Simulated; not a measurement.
Two G0W0 runs on Al2InSb2As (zincblende [001] superlattice).

The cell holds 12 atoms: 2 In, 2 As, 4 Al and 4 Sb. Cell: a = 4.346 Å, b = 4.330 Å, c = 18.345 Å, α = 90.0°, β = 90.0°, γ = 90.0°. It derives from InAs. Regions: InAs, 4 atoms (2 In and 2 As); AlSb, 8 atoms (4 Al and 4 Sb). The structure's axis is c.

```xyz
12
Lattice="4.3461 0.0000 0.0000 0.0000 4.3295 0.0000 0.0000 0.0000 18.3449" Properties=species:S:1:pos:R:3 pbc="T T T"
In    0.0000    0.0000    0.8879
As    2.1731    0.0000    2.3912
In    2.1731    2.1648    3.9046
As    0.0000    2.1648    5.4250
Al    0.0000    0.0000    6.7149
Sb    2.1731    0.0000    8.2478
Al    2.1731    2.1648    9.7903
Sb    0.0000    2.1648   11.3307
Al    0.0000    0.0000   12.8768
Sb    2.1731    0.0000   14.4166
Al    2.1731    2.1648   15.9662
Sb    0.0000    2.1648   17.4871
```

The structure was relaxed with PBEsol. The runs that relaxed it are not among those shown. Spin-orbit coupling is left out unless a run names it.

The first (start PBEsol, 4×4×2 mesh, 1439 empty bands, screening to 150 eV, PAW set soft_1 files; 1 × NVIDIA H100 80GB HBM3 (shared by 6 runs) with 3 threads of AMD EPYC 7R13 (Zen 3), shared host) gave, on its mesh: starting gap 0.56 eV, G0W0 gap 1.17 eV, RPA ε∞ (mean) 23.72, 4.7 min.

**Question.** The second changes empty bands from 1439 to 364 and screening cutoff (eV) from 150.0 to 60. What does it give?

It gave: starting gap 0.56 eV, G0W0 gap 1.17 eV, RPA ε∞ (mean) 23.73, 83 s. The G0W0 gap moves by −0.001 eV, +0.00 eV from the start and −0.001 eV from the correction. Σc changes by +0.38 eV at the valence top and +0.37 eV at the conduction bottom, and Σx − Vxc between them by +0.00 eV.

Limits: not at the basis limit; no spin-orbit coupling; coarse k mesh.

[Paths, hosts, dates, memory and timing lines, banners, echoed tables and standing remarks are left out of the program output.]

[Logs are printed without paths, hosts, clocks, repeated set-up lines and the standing remarks that a program may print on its own settings, such as how far it seeks lower states.]

[Runs of the session that timed out or met a known fault of the program may be left out.]

[Cells called generated may have been cut or substituted from an entry of the Crystallography Open Database or the Materials Project.]

[Hosts, paths, dates, database ids (printed as entryN), source tags and the programs' standing remarks are cut or masked in the printed files.]
